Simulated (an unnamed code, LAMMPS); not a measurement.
# Relaxing Li+ FSI- in diethyl carbonate and trimethyl phosphate, from a frame at 300 K (161 atoms), part 2 of 3

Aim: bring Li+ FSI- in diethyl carbonate and trimethyl phosphate, from a frame at 300 K (161 atoms) to a nearby minimum of the energy and see what moves.

unnamed code; Kohn-Sham DFT, PBE+D4, PAW (set soft_2), plane waves.

The cell: 34 C, 35 O, 77 H, 3 P, 2 N, 4 S, 4 F and 2 Li. The network of contacts between molecules at the start is that of the classical potential that made the cell. The density was typed from a rule of thumb and may lie off the real one at this temperature. The Brillouin zone is sampled at Γ only, in a cell whose shortest periodic width is 12 Å.

So far. Step 3 (Single point at the start): Neighbours are counted within 1.34 Å (H-C), 1.73 Å (O-C), 1.88 Å (O-S), 2.08 Å (O-P), 2.43 Å (O-Li), 1.85 Å (C-C), 1.98 Å (F-S), 1.98 Å (S-N).

### Step 4. Relaxation

With the cell held, the atoms are moved downhill towards a nearby minimum.

The input, input.yaml:

```yaml
crystal:
  lattice:
    - [12.41458, 0.0, 0.0]
    - [0.0, 12.41458, 0.0]
    - [0.0, 0.0, 12.41458]
  atoms:
    [... the 161 atom lines of step 3 ...]
kpoints:
  mp_grid: { grid: [1, 1, 1] }
hamiltonian:
  xc: pbe
  dispersion: d4
scf:
  occupations: { method: fermi_dirac, width: 0.05 }
output:
  forces: true
relax:
  f_tol: 0.03
  max_steps: 200
```

The run is started by

```
dft run input.yaml --threads 4 --pin off --max-ram 8192MiB --backend cpu --events-out ev --progress --plain --runs-dir out
```

Numbers of over 12 decimals in the logs are rounded to 6 here.

Log:

```text
[...]
Crystal: 161 atoms, lattice volume = 1913.357 Å³
Basis set: ecut = 420 eV, 37529 PW (Γ), exchange–correlation on 180×180×180 points (8 copies of the dense FFT grid, shifted against one another)
Bands: 414, of which v1, the nominal top of the filled ones, is band 253 counted from 1 (252 counted from 0)
Symmetry: 1 space group operations
[...]
k-points: 1
[...]
SCF iter   1: F=—  HF=-39903.428043 eV  |F-HF|=—  |Δ(HF+E_count)|=         —  Δρ=4.72e-3  dr2=8.34e-1  ethr=1.77e-3  ⟨swp⟩=7.0  Hψ=2041  notcnv=0  defer=119
[...]
SCF iter   8: F=-39903.124189 eV  HF=-39903.124192 eV  |F-HF|=3.05e-6  |Δ(HF+E_count)|=   2.52e-6  Δρ=1.92e-5  dr2=6.43e-6  ethr=4.45e-9  ⟨swp⟩=4.0  Hψ=1087  notcnv=0
SCF 1 converged in 8 iterations: F = -39903.124189 eV  dr2 = 6.43e-6
[...]
relax step   1: F+E_penalty+E_count = -39903.12418893 eV  Δ(F+E_penalty+E_count) = +0.000e0 eV  max|allowed force component| = 6.095e0 eV/Å  Δτ_max = 0.0000 Å  (8 SCF iters, dr2 threshold 2.25e-5 eV, accepted)
[...]
relax step   2: F+E_penalty+E_count = -39908.80702663 eV  Δ(F+E_penalty+E_count) = -5.683e0 eV  max|allowed force component| = 3.517e0 eV/Å  Δτ_max = 0.1922 Å  (7 SCF iters, dr2 threshold 1.00e-4 eV, accepted)
[...]
relax step   3: F+E_penalty+E_count = -39910.24589468 eV  Δ(F+E_penalty+E_count) = -1.439e0 eV  max|allowed force component| = 1.605e0 eV/Å  Δτ_max = 0.1904 Å  (7 SCF iters, dr2 threshold 1.00e-4 eV, accepted)
relax step   4: F+E_penalty+E_count = -39910.75707427 eV  Δ(F+E_penalty+E_count) = -5.112e-1 eV  max|allowed force component| = 1.065e0 eV/Å  Δτ_max = 0.2000 Å  (7 SCF iters, dr2 threshold 1.00e-4 eV, accepted)
relax step   5: F+E_penalty+E_count = -39911.13910626 eV  Δ(F+E_penalty+E_count) = -3.820e-1 eV  max|allowed force component| = 6.498e-1 eV/Å  Δτ_max = 0.1945 Å  (7 SCF iters, dr2 threshold 1.00e-4 eV, accepted)
relax step   6: F+E_penalty+E_count = -39911.32427524 eV  Δ(F+E_penalty+E_count) = -1.852e-1 eV  max|allowed force component| = 3.613e-1 eV/Å  Δτ_max = 0.1921 Å  (6 SCF iters, dr2 threshold 1.00e-4 eV, accepted)
relax step   7: F+E_penalty+E_count = -39911.44499681 eV  Δ(F+E_penalty+E_count) = -1.207e-1 eV  max|allowed force component| = 3.789e-1 eV/Å  Δτ_max = 0.1919 Å  (7 SCF iters, dr2 threshold 4.04e-5 eV, accepted)
relax step   8: F+E_penalty+E_count = -39911.53430189 eV  Δ(F+E_penalty+E_count) = -8.931e-2 eV  max|allowed force component| = 3.917e-1 eV/Å  Δτ_max = 0.1907 Å  (7 SCF iters, dr2 threshold 4.44e-5 eV, accepted)
relax step   9: F+E_penalty+E_count = -39911.60263709 eV  Δ(F+E_penalty+E_count) = -6.834e-2 eV  max|allowed force component| = 4.133e-1 eV/Å  Δτ_max = 0.1928 Å  (6 SCF iters, dr2 threshold 1.00e-4 eV, accepted)
relax step  10: F+E_penalty+E_count = -39911.66088378 eV  Δ(F+E_penalty+E_count) = -5.825e-2 eV  max|allowed force component| = 3.439e-1 eV/Å  Δτ_max = 0.1296 Å  (6 SCF iters, dr2 threshold 1.00e-4 eV, accepted)
relax step  11: F+E_penalty+E_count = -39911.73176943 eV  Δ(F+E_penalty+E_count) = -7.089e-2 eV  max|allowed force component| = 3.088e-1 eV/Å  Δτ_max = 0.1951 Å  (7 SCF iters, dr2 threshold 8.19e-5 eV, accepted)
relax step  12: F+E_penalty+E_count = -39911.78032365 eV  Δ(F+E_penalty+E_count) = -4.855e-2 eV  max|allowed force component| = 3.349e-1 eV/Å  Δτ_max = 0.1950 Å  (7 SCF iters, dr2 threshold 6.60e-5 eV, accepted)
relax step  13: F+E_penalty+E_count = -39911.81928605 eV  Δ(F+E_penalty+E_count) = -3.896e-2 eV  max|allowed force component| = 3.507e-1 eV/Å  Δτ_max = 0.1949 Å  (6 SCF iters, dr2 threshold 9.04e-5 eV, accepted)
relax step  14: F+E_penalty+E_count = -39911.85759463 eV  Δ(F+E_penalty+E_count) = -3.831e-2 eV  max|allowed force component| = 4.106e-1 eV/Å  Δτ_max = 0.1950 Å  (6 SCF iters, dr2 threshold 1.00e-4 eV, accepted)
relax step  15: F+E_penalty+E_count = -39911.89638607 eV  Δ(F+E_penalty+E_count) = -3.879e-2 eV  max|allowed force component| = 3.438e-1 eV/Å  Δτ_max = 0.1577 Å  (6 SCF iters, dr2 threshold 1.00e-4 eV, accepted)
relax step  16: F+E_penalty+E_count = -39911.93159195 eV  Δ(F+E_penalty+E_count) = -3.521e-2 eV  max|allowed force component| = 3.830e-1 eV/Å  Δτ_max = 0.1949 Å  (6 SCF iters, dr2 threshold 8.29e-5 eV, accepted)
relax step  17: F+E_penalty+E_count = -39911.95633579 eV  Δ(F+E_penalty+E_count) = -2.474e-2 eV  max|allowed force component| = 4.731e-1 eV/Å  Δτ_max = 0.1842 Å  (6 SCF iters, dr2 threshold 1.00e-4 eV, accepted)
relax step  18: F+E_penalty+E_count = -39911.98269702 eV  Δ(F+E_penalty+E_count) = -2.636e-2 eV  max|allowed force component| = 3.552e-1 eV/Å  Δτ_max = 0.1430 Å  (5 SCF iters, dr2 threshold 1.00e-4 eV, accepted)
relax step  19: F+E_penalty+E_count = -39912.00659839 eV  Δ(F+E_penalty+E_count) = -2.390e-2 eV  max|allowed force component| = 1.803e-1 eV/Å  Δτ_max = 0.1277 Å  (6 SCF iters, dr2 threshold 7.11e-5 eV, accepted)
relax step  20: F+E_penalty+E_count = -39912.02685290 eV  Δ(F+E_penalty+E_count) = -2.025e-2 eV  max|allowed force component| = 1.673e-1 eV/Å  Δτ_max = 0.1720 Å  (7 SCF iters, dr2 threshold 8.37e-6 eV, accepted)
[...]
relax step  33: F+E_penalty+E_count = -39912.08424591 eV  Δ(F+E_penalty+E_count) = -1.143e-3 eV  max|allowed force component| = 1.505e-1 eV/Å  Δτ_max = 0.1597 Å  (9 SCF iters, accepted)
[...]
relax step  35: F+E_penalty+E_count = -39912.08766236 eV  Δ(F+E_penalty+E_count) = -1.377e-3 eV  max|allowed force component| = 6.139e-2 eV/Å  Δτ_max = 0.0460 Å  (8 SCF iters, accepted)
relax step  36: F+E_penalty+E_count = -39912.08940065 eV  Δ(F+E_penalty+E_count) = -1.738e-3 eV  max|allowed force component| = 6.242e-2 eV/Å  Δτ_max = 0.1233 Å  (9 SCF iters, accepted)
[...]
relax step  39: F+E_penalty+E_count = -39912.09193489 eV  Δ(F+E_penalty+E_count) = -1.002e-3 eV  max|allowed force component| = 4.282e-2 eV/Å  Δτ_max = 0.0280 Å  (8 SCF iters, accepted)
relax step  40: F+E_penalty+E_count = -39912.09384003 eV  Δ(F+E_penalty+E_count) = -1.905e-3 eV  max|allowed force component| = 5.565e-2 eV/Å  Δτ_max = 0.0858 Å  (10 SCF iters, accepted)
[...]
relax step  51: F+E_penalty+E_count = -39912.11011464 eV  Δ(F+E_penalty+E_count) = -1.471e-3 eV  max|allowed force component| = 9.777e-2 eV/Å  Δτ_max = 0.0549 Å  (6 SCF iters, dr2 threshold 1.08e-5 eV, accepted)
relax step  52: F+E_penalty+E_count = -39912.11158944 eV  Δ(F+E_penalty+E_count) = -1.475e-3 eV  max|allowed force component| = 1.056e-1 eV/Å  Δτ_max = 0.0680 Å  (6 SCF iters, dr2 threshold 8.45e-6 eV, accepted)
relax step  53: F+E_penalty+E_count = -39912.11250238 eV  Δ(F+E_penalty+E_count) = -9.129e-4 eV  max|allowed force component| = 1.338e-1 eV/Å  Δτ_max = 0.0766 Å  (6 SCF iters, dr2 threshold 9.86e-6 eV, accepted)
relax step  54: F+E_penalty+E_count = -39912.11408164 eV  Δ(F+E_penalty+E_count) = -1.579e-3 eV  max|allowed force component| = 1.053e-1 eV/Å  Δτ_max = 0.0147 Å  (4 SCF iters, dr2 threshold 1.79e-5 eV, accepted)
relax step  55: F+E_penalty+E_count = -39912.11568267 eV  Δ(F+E_penalty+E_count) = -1.601e-3 eV  max|allowed force component| = 4.240e-2 eV/Å  Δτ_max = 0.0260 Å  (5 SCF iters, dr2 threshold 6.87e-6 eV, accepted)
relax step  56: F+E_penalty+E_count = -39912.11718700 eV  Δ(F+E_penalty+E_count) = -1.504e-3 eV  max|allowed force component| = 3.500e-2 eV/Å  Δτ_max = 0.0630 Å  (9 SCF iters, accepted)
relax step  57: F+E_penalty+E_count = -39912.11709016 eV  Δ(F+E_penalty+E_count) = +9.684e-5 eV  max|allowed force component| = 1.487e-1 eV/Å  Δτ_max = 0.1399 Å  (9 SCF iters, rejected (line search))
relax step  58: F+E_penalty+E_count = -39912.11880770 eV  Δ(F+E_penalty+E_count) = -1.621e-3 eV  max|allowed force component| = 2.887e-2 eV/Å  Δτ_max = 0.0681 Å  (9 SCF iters, accepted)
relax step  59: F+E_penalty+E_count = -39912.11971360 eV  Δ(F+E_penalty+E_count) = -9.059e-4 eV  max|allowed force component| = 8.339e-2 eV/Å  Δτ_max = 0.0978 Å  (9 SCF iters, accepted)
relax step  60: F+E_penalty+E_count = -39912.12051164 eV  Δ(F+E_penalty+E_count) = -7.980e-4 eV  max|allowed force component| = 4.529e-2 eV/Å  Δτ_max = 0.0103 Å  (5 SCF iters, dr2 threshold 4.73e-6 eV, accepted)
relax step  61: F+E_penalty+E_count = -39912.12190896 eV  Δ(F+E_penalty+E_count) = -1.397e-3 eV  max|allowed force component| = 3.287e-2 eV/Å  Δτ_max = 0.0486 Å  (9 SCF iters, accepted)
relax step  62: F+E_penalty+E_count = -39912.12197736 eV  Δ(F+E_penalty+E_count) = -6.840e-5 eV  max|allowed force component| = 1.106e-1 eV/Å  Δτ_max = 0.1547 Å  (10 SCF iters, accepted)
relax step  63: F+E_penalty+E_count = -39912.12399169 eV  Δ(F+E_penalty+E_count) = -2.014e-3 eV  max|allowed force component| = 6.003e-2 eV/Å  Δτ_max = 0.0168 Å  (5 SCF iters, dr2 threshold 6.45e-6 eV, accepted)
relax step  64: F+E_penalty+E_count = -39912.12446568 eV  Δ(F+E_penalty+E_count) = -4.740e-4 eV  max|allowed force component| = 4.587e-2 eV/Å  Δτ_max = 0.0118 Å  (6 SCF iters, dr2 threshold 1.06e-6 eV, accepted)
relax step  65: F+E_penalty+E_count = -39912.12486102 eV  Δ(F+E_penalty+E_count) = -3.953e-4 eV  max|allowed force component| = 3.919e-2 eV/Å  Δτ_max = 0.0215 Å  (8 SCF iters, accepted)
relax step  66: F+E_penalty+E_count = -39912.12564291 eV  Δ(F+E_penalty+E_count) = -7.819e-4 eV  max|allowed force component| = 3.458e-2 eV/Å  Δτ_max = 0.0768 Å  (9 SCF iters, accepted)
relax step  67: F+E_penalty+E_count = -39912.12585099 eV  Δ(F+E_penalty+E_count) = -2.081e-4 eV  max|allowed force component| = 3.168e-2 eV/Å  Δτ_max = 0.0160 Å  (7 SCF iters, accepted)
[...]
relax step  68: F+E_penalty+E_count = -39912.12625127 eV  Δ(F+E_penalty+E_count) = -4.003e-4 eV  max|allowed force component| = 1.879e-2 eV/Å  Δτ_max = 0.0256 Å  (9 SCF iters, accepted)
SCF converged after 9 iterations
Free energy (F): -39912.126251 eV
[...]
Internal energy: -39912.126251 eV  (E = F + TS)
E sigma→0 (E₀):  -39912.126251 eV
Fermi energy:    1.249556 eV
[...]
--- Forces (eV/Å), atoms counted from 1 ---
  atom   1  C      0.00076114     0.00049584     0.00010101
  atom   2  C     -0.00150526     0.00047047    -0.00118956
  atom   3  O      0.00011802    -0.00121251     0.00189268
  atom   4  C      0.00259486    -0.00350806    -0.00528944
  atom   5  O     -0.00197436     0.00399818     0.00131524
  atom   6  O      0.00006085    -0.00064094     0.00606249
  atom   7  C     -0.00589638     0.00238567    -0.00532040
  atom   8  C      0.00663366     0.00043979     0.00315799
  atom   9  H     -0.00058972     0.00023096    -0.00016134
  atom  10  H      0.00010510     0.00017020    -0.00015941
  atom  11  H     -0.00061033    -0.00036620    -0.00055743
  atom  12  H      0.00066811    -0.00022812     0.00011522
  atom  13  H      0.00059449    -0.00031401    -0.00063865
  atom  14  H      0.00019920     0.00030964    -0.00061125
[...]
atom 160  Li     0.00052666    -0.00069883    -0.00118445
  atom 161  Li    -0.00031790     0.00024500    -0.00133100
  max |Σ_I F_I| component: 8.80e-5 eV/Å
--- Relaxed structure (68 steps of the walk, 67 accepted, 0 SCFs on fresh bases) ---
  F+E_penalty+E_count = -39912.12625127 eV   max|allowed force component| = 1.879e-2 eV/Å
  atoms:
    - { symbol: C, position: [0.701470, 0.238360, 0.619683] }
    - { symbol: C, position: [0.712333, 0.353281, 0.581258] }
    - { symbol: O, position: [0.799710, 0.402469, 0.642541] }
    - { symbol: C, position: [0.824111, 0.504027, 0.616344] }
[...]
- { symbol: Li, position: [0.691572, 0.686599, 0.569401] }
```

Wall time 18 min (4 threads of Intel Xeon Platinum 8488C (Sapphire Rapids), shared host); peak memory 2.7 GiB; 66 min of CPU time.

Relaxation path (22 of 68):

```
step  energy less that of the first step (eV)  largest force component (eV/Å)
   1                                   0.0000                          6.0951
   4                                  -7.6329                          1.0653
   7                                  -8.3208                          0.3789
  11                                  -8.6076                          0.3088
  14                                  -8.7334                          0.4106
  17                                  -8.8321                          0.4731
  20                                  -8.9027                          0.1673
  23                                  -8.9235                          0.0564
  27                                  -8.9440                          0.1109
  30                                  -8.9526                          0.0849
  33                                  -8.9601                          0.1505
  36                                  -8.9652                          0.0624
  39                                  -8.9677                          0.0428
  42                                  -8.9722                          0.0649
  46                                  -8.9792                          0.0709
  49                                  -8.9832                          0.0979
  52                                  -8.9874                          0.1056
  55                                  -8.9915                          0.0424
  58                                  -8.9946                          0.0289
  62                                  -8.9978                          0.1106
  65                                  -9.0007                          0.0392
  68                                  -9.0021                          0.0188
```

Relaxation step 57 was tried and not accepted.

The atoms that moved most (Å):

```
atom      dx      dy      dz  length
 H36  -0.903  -0.348  -2.393   2.582
 H32  -1.164  -2.233  -0.389   2.548
 H81  -0.928  -2.273   0.133   2.459
 H30  -0.291   1.445  -1.586   2.166
H120  -0.974   1.757  -0.449   2.058
H100   0.292   1.933  -0.081   1.957
 H64   0.947  -0.375   1.666   1.953
 H63   0.735  -0.207   1.761   1.919
```

The relaxation changed the energy by -55.9 meV/atom, and atoms moved by 1.1 Å r.m.s., 2.6 Å at most.

### Step 5. Distances and neighbours after relaxation

Bonds before and after, by the cutoffs listed below:

```
pair  bonds before  bonds after  mean before (Å)  mean after (Å)  spread before (Å)  spread after (Å)
 H-C            77           77            1.099           1.097              0.033             0.002
 O-C            34           34            1.374           1.386              0.075             0.085
 O-S             8            8            1.459           1.445              0.021             0.010
 O-P            12           12            1.595           1.563              0.048             0.049
O-Li             8            8            1.948           1.936              0.041             0.046
 C-C            10           10            1.507           1.511              0.026             0.002
 F-S             4            4            1.570           1.618              0.010             0.004
 S-N             4            4            1.543           1.585              0.044             0.004
```

Density 1.20 g/cm³, 11.88 Å³ an atom.

Pair distribution functions g(r), in bins of 0.2 Å:

```
r (Å)  total   H-H   H-O    H-C   H-F   H-S   H-P
 1.00   3.92  0.00  0.00  19.35  0.00  0.00  0.00
 1.20   0.20  0.00  0.00   0.00  0.00  0.00  0.00
 1.40   1.16  0.00  0.00   0.00  0.00  0.00  0.00
 1.60   0.65  0.00  0.00   0.00  0.00  0.00  0.00
 1.80   1.29  5.44  0.00   0.00  0.00  0.00  0.00
 2.00   0.59  0.00  2.46   0.00  0.00  0.00  0.00
 2.20   0.94  0.00  0.68   3.10  0.00  0.00  0.00
 2.40   0.69  0.74  0.35   0.19  0.00  0.00  0.00
 2.60   1.18  2.01  1.57   0.35  0.73  0.00  0.46
 2.80   0.67  0.52  1.52   0.19  1.83  0.00  3.67
 3.00   0.73  1.22  0.85   0.45  1.66  0.28  2.61
 3.20   0.79  0.88  0.61   0.90  0.49  0.23  1.28
 3.40   0.87  0.70  0.94   1.03  0.86  1.08  1.40
 3.60   0.96  0.79  0.74   1.08  1.36  1.34  2.33
 3.80   0.95  0.66  1.14   1.02  0.17  1.20  1.36
 4.00   1.05  1.09  1.27   1.12  1.08  1.07  0.20
 4.20   1.08  1.10  1.31   1.06  0.56  1.25  0.19
 4.40   1.18  1.12  1.25   1.27  1.29  1.41  0.69
 4.60   1.09  0.88  1.35   1.11  1.06  0.93  1.24
 4.80   1.10  1.08  1.02   1.21  1.29  0.85  0.57
 5.00   1.05  0.96  1.02   1.12  0.89  1.49  0.93
 5.20   1.04  1.17  0.83   1.07  1.01  0.73  1.10
 5.40   1.05  1.04  1.09   1.08  0.68  1.09  1.35
 5.60   0.98  0.94  0.95   0.87  0.70  1.42  0.96
 5.80   1.00  0.92  0.92   1.14  0.96  1.03  1.17
 6.00   1.01  1.02  1.01   0.98  0.55  0.96  0.93
```

Bonds by pair of elements; cutoffs follow the first minimum of g(r), held within bounds set by covalent radii, and pairs that aren't listed don't count as bonded:

```
pair A-B  cutoff (Å)  bonds  mean length (Å)  spread (Å)  shortest (Å)  B about A  A about B
     H-C        1.34     77             1.10       0.002          1.09          1       2.27
     O-C        1.73     34             1.39       0.085          1.22      0.971          1
     O-S        1.88      8             1.45        0.01          1.43      0.229          2
     O-P        2.02     12             1.56       0.049          1.48      0.343          4
    O-Li        2.38      8             1.94       0.046          1.86      0.229          4
     C-C        1.85     10             1.51       0.002          1.51      0.588      0.588
     F-S        1.98      4             1.62       0.004          1.61          1          1
     S-N        1.98      4             1.58       0.004          1.58          1          2
```

How many atoms have how many bonded neighbours:

```
element  mean   1   2  3   4
      C  3.85   0   0  5  29
      F     1   4   0  0   0
      H     1  77   0  0   0
     Li     4   0   0  0   2
      N     2   0   2  0   0
      O  1.77   8  27  0   0
      P     4   0   0  0   3
      S     4   0   0  0   4
```

Bond angles, per cent of each kind in bins of 5°:

```
angle (°)  H-C-H  C-C-H  H-C-O  O-P-O  O-C-O
   95–100    0.0    0.0    0.0    5.6    0.0
  100–105    0.0    0.0    6.4   22.2    0.0
  105–110   79.1   20.0   61.7   27.8   33.3
  110–115   20.9   80.0   31.9   22.2    0.0
  115–120    0.0    0.0    0.0   22.2    0.0
  120–125    0.0    0.0    0.0    0.0    6.7
  125–130    0.0    0.0    0.0    0.0   60.0
```

Bond angles (no mean is given where the spread exceeds 20°):

```
angle  count  mean (°)  spread (°)
H-C-H     67       109           1
C-C-H     50       111         1.1
H-C-O     47       108           2
O-P-O     18       109         5.8
O-C-O     15       120         8.6
```

Bond length by coordination (bonds to H left out):

```
element  coordination  atoms  mean bond length (Å)
      C             3      5                   1.3
      C             4     29                  1.48
      O             1      8                  1.36
      O             2     27                  1.52
```

By these cutoffs 85 % of C atoms have 4, all F atoms have 1, all H atoms have 1 and all Li atoms have 4 bonded neighbours. The H-C-H angle averages 109° with a spread of 1.0°.

(Part 2 of 3 ends here.)

[Logs are printed without paths, hosts, clocks, repeated set-up lines and the standing remarks that a program may print on its own settings, such as how far it seeks lower states.]

[Hosts, paths, dates, database ids (printed as entryN), source tags and the programs' standing remarks are cut or masked in the printed files.]
